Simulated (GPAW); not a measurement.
# Calculated records

```cif
data_tige2n4
_symmetry_space_group_name_H-M 'P 1'
_symmetry_Int_Tables_number 1
_cell_length_a 3.0221
_cell_length_b 3.0221
_cell_length_c 25.4067
_cell_angle_alpha 90.000
_cell_angle_beta 90.000
_cell_angle_gamma 120.000
_cell_volume 200.96
loop_
_atom_site_label
_atom_site_type_symbol
_atom_site_fract_x
_atom_site_fract_y
_atom_site_fract_z
_atom_site_occupancy
N1 N 0.00000 0.00000 0.35424 1
Ge2 Ge 0.33333 0.66667 0.37999 1
N3 N 0.33333 0.66667 0.45448 1
Ti4 Ti 0.00000 0.00000 0.50000 1
N5 N 0.33333 0.66667 0.54552 1
Ge6 Ge 0.33333 0.66667 0.62001 1
N7 N 0.00000 0.00000 0.64576 1
_calc_subject 'Screening of a field by TiGe2N4 monolayer'
_calc_method 'GPAW, PAW setups; slab in vacuum (and 2 further levels or steps)'
_calc_program 'GPAW 26.7.0'
_calc_settings_of_one_run 'mode pw, cutoff 500 eV, PBE, k mesh (12, 12), fermi-dirac smearing, smearing width 0.05 eV, nbands 200, dipole on, probe 6.8 Å, vac 9 Å'
_calc_cost '9 runs, 52 min in all on 1 thread of Arm Neoverse V1, shared host (the runs of this entry)'
_calc_notes 'The layer’s cell and atoms come from the relaxation; spin-orbit coupling and temperature are left out.'
_calc_work_function_both_faces_fermi_level_placed_in_the_gap_by_the_smearing '6.38 eV'
_calc_ionisation_energy_from_the_upper_face_highest_filled_level_on_the_mesh '7.03 eV'
_calc_electron_affinity_from_the_upper_face_lowest_empty_kohn_sham_level_on_the_mesh '5.68 eV'
_calc_dipole_along_the_normal '0.0014 e Å, near the numerical noise'
_calc_induced_dipole_per_field '0.368 e Å per V/Å'
_calc_out_of_plane_polarisability_per_area_alpha_eps_0_a '8.42 Å'
```

[Logs are printed without paths, hosts, clocks, repeated set-up lines and the standing remarks that a program may print on its own settings, such as how far it seeks lower states.]

[Hosts, paths, dates, database ids (printed as entryN), source tags and the programs' standing remarks are cut or masked in the printed files.]
